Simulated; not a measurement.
# What other settings do to the phonons of AlNO4 (built on the sites of a database entry of AlAsO4)

Which inputs matter for the phonons of AlNO4 (built on the sites of a database entry of AlAsO4), and which break the run?

Main program and level: unnamed code; DFT r2SCAN, scalar-relativistic, plane waves, PAW.

The structure was built from a prototype and need not be the compound's stable phase.

## 1. Set-up

Symmetry: I-4, No. 82, tetragonal system. Conventional cell: a = 4.506 Å, b = 4.506 Å, c = 6.409 Å, α = 90.00°, β = 90.00°, γ = 90.00°. Nearest to Al lie 4 O at 1.78 Å. Nearest to N lie 4 O at 1.37 Å. Nearest to O lie 1 N at 1.37 Å and 1 Al at 1.78 Å. Farther neighbours and most contacts between anions are not listed.

Structure file:

```cif
data_structure
_symmetry_space_group_name_H-M 'I-4'
_symmetry_Int_Tables_number 82
_cell_length_a 4.5056
_cell_length_b 4.5056
_cell_length_c 6.4090
_cell_angle_alpha 90.000
_cell_angle_beta 90.000
_cell_angle_gamma 90.000
_cell_volume 130.11
loop_
_atom_site_label
_atom_site_type_symbol
_atom_site_symmetry_multiplicity
_atom_site_Wyckoff_symbol
_atom_site_fract_x
_atom_site_fract_y
_atom_site_fract_z
_atom_site_occupancy
Al1 Al 2 a 0.00000 0.00000 0.00000 1
N1 N 2 d 0.50000 0.00000 0.25000 1
O1 O 8 g 0.30715 0.16178 0.13124 1
```

## 2. Modes at Γ

The cell comes from relaxations at this level that are not shown. The zone centre is the only wavevector solved here; it holds the modes that light can see, as far as symmetry allows. The response to a homogeneous field gives the Born charges and the dielectric tensor.

Contents of input.yaml:

```yaml
crystal:
  lattice:
    - [-2.2528086437, 2.2528086437, 3.2044848456]
    - [2.2528086437, -2.2528086437, 3.2044848456]
    - [2.2528086437, 2.2528086437, -3.2044848456]
  atoms:
    - { symbol: Al, position: [0.0, 0.0, 0.0] }
    - { symbol: "N", position: [0.25, 0.75, 0.5] }
    - { symbol: O, position: [0.2930208734, 0.4383922331, 0.468934886] }
    - { symbol: O, position: [0.5616077669, 0.0305426528, -0.1453713597] }
    - { symbol: O, position: [0.9694573472, 0.8240859874, 0.531065114] }
    - { symbol: O, position: [0.1759140126, 0.7069791266, 1.1453713597] }
kpoints:
  mp_grid: { grid: [8, 8, 8] }
hamiltonian:
  xc: r2scan
scf:
  occupations: { method: fixed }
output:
  eigenvalues: true
phonons:
  method: dfpt
  dielectric: true
  rigid_motions: translations
```

On the command line:

```sh
$ dft run input.yaml --threads 8 --pin off --max-ram 14336MiB --backend cpu --events-out ev --progress --plain --runs-dir out
```

Numbers of over 12 decimals in the logs are rounded to 6 here.

Output:

```text
Engine: dft, x86_64-unknown-linux-gnu
Pseudopotentials: kind: paw
Pseudopotential: Al, paw, valence charge 3, recommended cutoff 500 eV (meta_gga), Al.paw
Pseudopotential: N, paw, valence charge 5, recommended cutoff 500 eV (meta_gga), N.paw
Pseudopotential: O, paw, valence charge 6, recommended cutoff 500 eV (meta_gga), O.paw
Functional definition: r2SCAN
  parameter k0 = 0.174
  parameter k1 = 0.065
  parameter a1 = 4.9479
  exchange = r2scan_x(k0 = k0, k1 = k1, a1 = a1)
  correlation = r2scan_c
Crystal: 6 atoms, lattice volume = 65.053 Å³
Basis set: ecut = 500 eV, 1647 PW (Γ), exchange–correlation on 216×216×216 points (216 copies of the dense FFT grid, shifted against one another)
Bands: 22, of which v1, the nominal top of the filled ones, is band 16 counted from 1 (15 counted from 0)
Symmetry: 4 space group operations
k-points: 260 of 512 (irreducible under 1 space group operation, time reversal used)
Non-local potential: Al, projectors of the file, l = 0: 2, l = 1: 2, l = 2: 1
Non-local potential: N, projectors of the file, l = 0: 2, l = 1: 2, l = 2: 1
Non-local potential: O, projectors of the file, l = 0: 2, l = 1: 2, l = 2: 1
PAW form: soft (Blöchl's): semilocal exchange-correlation on the pseudo side does not see the compensation charge
PAW frozen core: Al, regenerated for the run's functional (the file was generated under x = pbe(κ = 0.804, μ = 0.219515), c = pbe(β = 0.066725))
PAW frozen core: N, regenerated for the run's functional (the file was generated under x = pbe(κ = 0.804, μ = 0.219515), c = pbe(β = 0.066725))
PAW frozen core: O, regenerated for the run's functional (the file was generated under x = pbe(κ = 0.804, μ = 0.219515), c = pbe(β = 0.066725))
PAW one-centre angular grid: Al, 302 points (default); XC on 160 Gauss nodes
PAW one-centre angular grid: N, 302 points (default); XC on 160 Gauss nodes
PAW one-centre angular grid: O, 302 points (default); XC on 160 Gauss nodes
Initial density: superposition of atomic densities (neutral atoms: chi_scale 0, normalization atom), corrected by the library's trained network
Initial wavefunctions: pseudopotential atomic-orbital guess
Functional: x = r2scan, c = r2scan; τ floored in thin density (d = 2e-4 eV/Å³)
SCF iter   1: F=—  HF=-3195.669809 eV  |F-HF|=—  |Δ(HF+E_count)|=         —  Δρ=1.26e-2  dr2=6.41e-2  dr2_τ=5.24e-1  ethr=1.77e-3  ⟨swp⟩=4.8  Hψ=24958  notcnv=0  defer=1021
preconditioner: auto → none  [insulator: Δε(μ)=6.795 eV  Ē_g=17.825 eV  n_scr=14 (ndim 8)  ℏωp=26.0 eV  f_vac=0.097  ε∞_Penn≈3.1]
SCF iter   2: F=—  HF=-3195.791903 eV  |F-HF|=—  |Δ(HF+E_count)|=   1.22e-1  Δρ=7.54e-3  dr2=1.55e-2  dr2_τ=3.95e-3  ethr=2.00e-4  ⟨swp⟩=2.8  Hψ=12806  notcnv=0  defer=1027
SCF iter   3: F=—  HF=-3195.789798 eV  |F-HF|=—  |Δ(HF+E_count)|=   2.10e-3  Δρ=3.11e-3  dr2=2.89e-3  dr2_τ=5.47e-4  ethr=4.86e-5  ⟨swp⟩=2.0  Hψ=8802  notcnv=0  defer=1038
SCF iter   4: F=—  HF=-3195.789536 eV  |F-HF|=—  |Δ(HF+E_count)|=   2.62e-4  Δρ=8.34e-4  dr2=1.41e-4  dr2_τ=2.87e-5  ethr=9.02e-6  ⟨swp⟩=2.0  Hψ=8876  notcnv=0  defer=1038
SCF iter   5: F=—  HF=-3195.789559 eV  |F-HF|=—  |Δ(HF+E_count)|=   2.31e-5  Δρ=1.74e-4  dr2=5.76e-6  dr2_τ=1.30e-6  ethr=4.41e-7  ⟨swp⟩=2.9  Hψ=10195  notcnv=0  defer=886
SCF iter   6: F=—  HF=-3195.789560 eV  |F-HF|=—  |Δ(HF+E_count)|=   1.43e-6  Δρ=4.59e-5  dr2=3.92e-7  dr2_τ=7.62e-8  ethr=1.80e-8  ⟨swp⟩=2.0  Hψ=7682  notcnv=0  defer=371
SCF iter   7: F=—  HF=-3195.789561 eV  |F-HF|=—  |Δ(HF+E_count)|=   3.77e-7  Δρ=5.10e-6  dr2=3.97e-9  dr2_τ=8.80e-10  ethr=1.23e-9  ⟨swp⟩=2.2  Hψ=8717  notcnv=0  defer=371
SCF iter   8: F=—  HF=-3195.789561 eV  |F-HF|=—  |Δ(HF+E_count)|=   5.59e-9  Δρ=8.46e-7  dr2=1.60e-10  dr2_τ=4.28e-11  ethr=1.24e-11  ⟨swp⟩=2.0  Hψ=9098  notcnv=0  defer=371
SCF iter   9: F=-3195.789561 eV  HF=-3195.789561 eV  |F-HF|=1.36e-12  |Δ(HF+E_count)|=  1.12e-10  Δρ=1.12e-7  dr2=3.73e-12  dr2_τ=5.92e-13  ethr=1.00e-12  ⟨swp⟩=11.3  Hψ=33762  notcnv=0
SCF 1 converged in 9 iterations: F = -3195.789561 eV  dr2 = 3.73e-12
  greatest PAW one-centre occupation: 0.875 electrons in one spin orbital (limit 2), on the O atom at site 3 (counted from 0), in its partial waves of l = 0
NSCF: frozen V_eff on 3 k-points
DFPT response loops at Γ: preconditioner auto → none (the input reference at scf.mixing.eps_inf says where Resta's filter doesn't serve); β = 0.50; Broyden in place of MSR1
SCF converged after 9 iterations
Free energy (F): -3195.789561 eV
Harris-Foulkes:  -3195.789561 eV  (|F-HF|=1.36e-12)
Internal energy: -3195.789561 eV  (E = F + TS)
E sigma→0 (E₀):  -3195.789561 eV
Fermi energy:    2.324153 eV
--- Per-component energies (eV) ---
  E_band       = -191.103914
  E_kinetic    = 863.133094
  E_local      = -2248.173217  (includes V_loc(G=0)·N_el)
  E_nonlocal   = 244.049893
  E_hartree    = 811.409222
  E_xc         = -387.244424
  E_vxc        = -537.010969  (∫ρ·V_xc dr)
  E_paw        = -1241.880924  (= ΣΔE_a)
  E_vpaw       = -170.695536  (= ΣTr[D̂ρ^β])
  E_aug_tail   = 0.004080  (compensation charges beyond the density's cutoff)
  E_vtau       = 34.770340  (kinetic-family band-sum trace: ∫τ·v_τ [+ j·A + Jᵃ·Aᵃ] dr)
  E_ewald      = -1236.869848
  E_core_change = -0.217436  (= ΣΔE_core)
  E_smearing   = -0.000000  (= −TS)
  E_closure    = -0.000000  (closes the sum)
  Σ components = -3195.789561   (vs F -3195.789561, Δ=0.00e0)
--- Band table (eV; the first three rows and the last of 260) ---
  k-point 0: bands = [... 12 lower, 1.1136, 1.4392, 1.7318, 1.7318, 9.0540, 10.6230, 11.7640, 11.7640, ... 2 higher]
  k-point 1: bands = [... 12 lower, 1.1530, 1.3393, 1.7601, 1.8085, 9.4304, 10.7229, 11.4558, 11.6734, ... 2 higher]
  k-point 2: bands = [... 12 lower, 1.0941, 1.3913, 1.8816, 1.9861, 10.0361, 10.8994, 11.0468, 11.6578, ... 2 higher]
  k-point 259: bands = [... 12 lower, 0.2898, 1.8642, 2.3241, 2.3241, 9.7585, 11.2439, 11.2439, 11.6474, ... 2 higher]
--- Phonons (Γ-DFPT): 7 representative perturbations + reference, on 260 of 512 k-points (Σ response iterations 50) ---
  k mesh reduced under 1 symmetry operation, with k and −k counted as one. Each operation leaves every solved perturbation unchanged. A smaller set is not considered because the functional reads the kinetic-energy density
  ASR residual: 8.911e-5 → 0.000e0 eV/Å²; symmetrization residual: 5.956e-6 eV/Å²
  ASR residual per site (eV/Å²): 1.43e-5 6.39e-5 8.91e-5 8.91e-5 8.91e-5 8.91e-5
  Γ frequencies (cm⁻¹): 0.00 0.00 0.00 189.09 189.09 376.97 418.86 489.75 538.83 538.83 631.49 758.55 817.36 817.36 942.82 942.82 959.37 971.65
  ε∞ (high-frequency dielectric tensor):
        2.597117    -0.000000    -0.000000
        0.000000     2.597117     0.000000
       -0.000000    -0.000000     2.592554
  ε⁰ (static dielectric tensor: ions relaxed, cell fixed):
        4.623731    -0.000000     0.000000
        0.000000     4.623731    -0.000000
        0.000000    -0.000000     5.184009
  ε⁰ − ε∞ (ionic part):
        2.026614    -0.000000     0.000000
       -0.000000     2.026614    -0.000000
        0.000000    -0.000000     2.591454
  softest optical mode at Γ: 189.09 cm⁻¹; the repairs (sum rule, projections) moved no ω² at Γ by more than (2.15 cm⁻¹)²
  Born effective charges Z* (e; rows j = field, columns β = displacement):
    site 0:
         2.85008    0.47436    0.00000
        -0.47436    2.85008    0.00000
         0.00000    0.00000    2.89876
    site 1:
         2.38074   -0.35938    0.00000
         0.35938    2.38074    0.00000
         0.00000   -0.00000    2.28928
    site 2:
        -1.62039    0.12931   -0.60064
         0.18680   -0.99502    0.11526
        -0.58364    0.03572   -1.29701
    site 3:
        -0.99502   -0.18680   -0.11526
        -0.12931   -1.62039   -0.60064
        -0.03572   -0.58364   -1.29701
    site 4:
        -1.62039    0.12931    0.60064
         0.18680   -0.99502   -0.11526
         0.58364   -0.03572   -1.29701
    site 5:
        -0.99502   -0.18680    0.11526
        -0.12931   -1.62039    0.60064
         0.03572    0.58364   -1.29701
  Z* charge neutrality: 1.247e-5 e pre-enforcement
  k-mesh period / interband length: 36.1 Å / 1.09 Å = 33.06 at k = (0.0000, 0.0000, 0.0000), direct gap 7.322 eV — 14 or more, which is no proof of convergence
  optical modes at Γ without the LO–TO term, one row a degenerate level:
      ω (cm⁻¹)  modes    IR ((D/Å)²/amu)
        189.09      2             0.9893
        376.97      1             7.9014
        418.86      1             0.0000
        489.75      1             0.0000
        538.83      2            13.2037
        631.49      1             0.0193
        758.55      1             3.9205
        817.36      2             7.2078
        942.82      2            35.2829
        959.37      1             0.0000
        971.65      1            15.6511
  optical modes at Γ + LO–TO along q̂ = [1.0000, 0.0000, 0.0000]:
      ω (cm⁻¹)  modes    IR ((D/Å)²/amu)
        189.09      1             0.4946
        198.75      1             0.1773
        376.97      1             7.9014
        418.86      1             0.0000
        489.75      1             0.0000
        538.83      1             6.6018
        587.21      1             2.7003
        631.49      1             0.0193
        758.55      1             3.9205
        817.36      1             3.6039
        831.78      1             0.9135
        942.82      1            17.6414
        959.37      1             0.0000
        971.65      1            15.6511
       1079.21      1            24.5507
  optical modes at Γ + LO–TO along q̂ = [0.0000, 1.0000, 0.0000]:
      ω (cm⁻¹)  modes    IR ((D/Å)²/amu)
        189.09      1             0.4946
        198.75      1             0.1773
        376.97      1             7.9014
        418.86      1             0.0000
        489.75      1             0.0000
        538.83      1             6.6018
        587.21      1             2.7003
        631.49      1             0.0193
        758.55      1             3.9205
        817.36      1             3.6039
        831.78      1             0.9135
        942.82      1            17.6414
        959.37      1             0.0000
        971.65      1            15.6511
       1079.21      1            24.5507
  optical modes at Γ + LO–TO along q̂ = [0.0000, 0.0000, 1.0000]:
      ω (cm⁻¹)  modes    IR ((D/Å)²/amu)
        189.09      2             0.9893
        418.86      1             0.0000
        461.55      1             3.8349
        489.75      1             0.0000
        538.83      2            13.2037
        631.65      1             0.0123
        781.86      1             1.9433
        817.36      2             7.2078
        942.82      2            35.2829
        959.37      1             0.0000
       1088.47      1            21.7019
```

The job ended after 3.7 min (8 threads of Intel Xeon Platinum 8259CL at 2.50GHz (Skylake/Cascade Lake), shared host; peak memory 4 GiB).

The column dr2 measures how far the density is from self-consistency, as an energy; F and HF (Harris–Foulkes) agree once it is small.

Numbers from this step:

| Item | Value |
| --- | --- |
| gap on the k-mesh | 6.730 eV |
| volume per atom | 10.84 Å³ |
| sum-rule residual before enforcement | 8.91e-5 eV/Å² |
| miss of the charge sum rule | 1.25e-5 e |
| point group | -4 |
| highest optical mode at the zone centre (no LO-TO term) | 971.6 cm⁻¹ |
| lowest optical zone-centre mode | 189.1 cm⁻¹ |
| mean high-frequency dielectric constant | 2.596 |
| largest Born charge (third of the trace) | 2.866 e |
| mean static dielectric constant | 4.810 |
| top of the zone-centre spectrum with the field | 1088 cm⁻¹ |

Without the LO-TO term. Patterns of degenerate modes are one choice out of their space. The modes at Γ (shares of kinetic energy by element, %):

```csv
mode,frequency (cm⁻¹),symmetry,Al %,N %,O %
1,0.0,acoustic,26,13,61
2,0.0,acoustic,26,13,61
3,0.0,acoustic,26,13,61
4,189.1,E,6,0,94
5,189.1,E,6,0,94
6,377.0,B,63,1,36
7,418.9,A,0,0,100
8,489.8,A,0,0,100
9,538.8,E,55,3,42
10,538.8,E,55,3,42
11,631.5,B,0,0,100
12,758.5,B,11,4,85
13,817.4,E,14,5,81
14,817.4,E,14,5,81
15,942.8,E,0,78,21
16,942.8,E,0,78,21
17,959.4,A,0,0,100
18,971.6,B,0,82,18
```

Displacements in mode 4 (189.1 cm⁻¹), the largest set to 1:
```
Al1  0.45  0.08  0.00
N2  -0.09  0.03  0.00
O3  -0.28  0.76  0.80
O4  -0.06 -0.85  1.00
O5  -0.28  0.76 -0.80
O6  -0.06 -0.85 -1.00
```

Displacements in mode 18 (971.6 cm⁻¹), the largest set to 1:
```
Al1  0.00  0.00 -0.04
N2   0.00  0.00  1.00
O3  -0.08  0.00 -0.20
O4   0.00 -0.08 -0.20
O5   0.08  0.00 -0.20
O6   0.00  0.08 -0.20
```

Before it was imposed, the acoustic sum rule was missed by 8.9e-5 eV/Å² and the charge sum rule by 1.2e-5 e. Small misses are needed for a sound result but don't prove that mesh and cutoff are converged. The lowest optical mode is real, 189 cm⁻¹.

## 3. Test: finite displacements in a 3×3×3 supercell

The change under test: finite displacements in a 3×3×3 supercell. Against the base run the input also has no field response and a cap on SCF iterations.

input.yaml, the sections that differ from step 2:

```yaml
scf:
  occupations: { method: fixed }
  max_iter: 50
phonons:
  method: fd
  supercell: [3, 3, 3]
  temperatures: { t_max: 1000, t_step: 50 }
  qpath:
    path:
      - [[0.0, 0.0, 0.0], [0.0, 0.0, 0.5], [0.25, 0.25, 0.25], [0.0, 0.5, 0.0], [0.0, 0.0, 0.0], [0.5, 0.5, -0.5], [0.37355837, 0.62644163, -0.37355837]]
      - [[-0.37355837, 0.37355837, 0.37355837], [0.0, 0.0, 0.0]]
      - [[0.0, 0.0, 0.5], [-0.24711674, 0.24711674, 0.5]]
      - [[0.5, 0.5, -0.24711674], [0.5, 0.5, -0.5]]
    npoints: 10
# crystal, kpoints, hamiltonian, output: as in step 2
```

Output:

```text
Error: 3 input errors — fix all and re-run
  1. invalid value for `phonons.supercell`: axis 0: the count 3 must divide kpoints.mp_grid.grid dimension 8 — the displaced supercells solve the k-mesh folded onto them, whose points must be the deck's own; the next dimension that the batch's repeats divide is 9
  2. invalid value for `phonons.supercell`: axis 1: the count 3 must divide kpoints.mp_grid.grid dimension 8 — the displaced supercells solve the k-mesh folded onto them, whose points must be the deck's own; the next dimension that the batch's repeats divide is 9
  3. invalid value for `phonons.supercell`: axis 2: the count 3 must divide kpoints.mp_grid.grid dimension 8 — the displaced supercells solve the k-mesh folded onto them, whose points must be the deck's own; the next dimension that the batch's repeats divide is 9
```

The job ended after 0.03 s (8 threads; peak memory 0.043 GiB).

The input was rejected at the start.

The program's message: “Error: 3 input errors — fix all and re-run
  1. invalid value for `phonons.supercell`: axis 0: the count 3 must divide kpoints.mp_grid.grid dimension 8 — the displaced supercells solve the k-mesh fold …”

The fault put into the input: a supercell that doesn't divide the k mesh.

## 4. What came out

```yaml
highest_optical_mode_at_the_zone_centre_no_lo_to_term_base: 972 cm⁻¹
lowest_optical_zone_centre_mode_base: 189 cm⁻¹
```

**Reading.** With finite displacements in a 3×3×3 supercell the run was refused at the start: a supercell that doesn't divide the k mesh. The starting cell was built on a prototype and not taken from a measurement, so the phase need not exist. These are harmonic frequencies at zero temperature: anharmonic shifts, linewidths and thermal expansion are left out.

[Logs are printed without paths, hosts, clocks, repeated set-up lines and the standing remarks that a program may print on its own settings, such as how far it seeks lower states.]

[Hosts, paths, dates, database ids (printed as entryN), source tags and the programs' standing remarks are cut or masked in the printed files.]
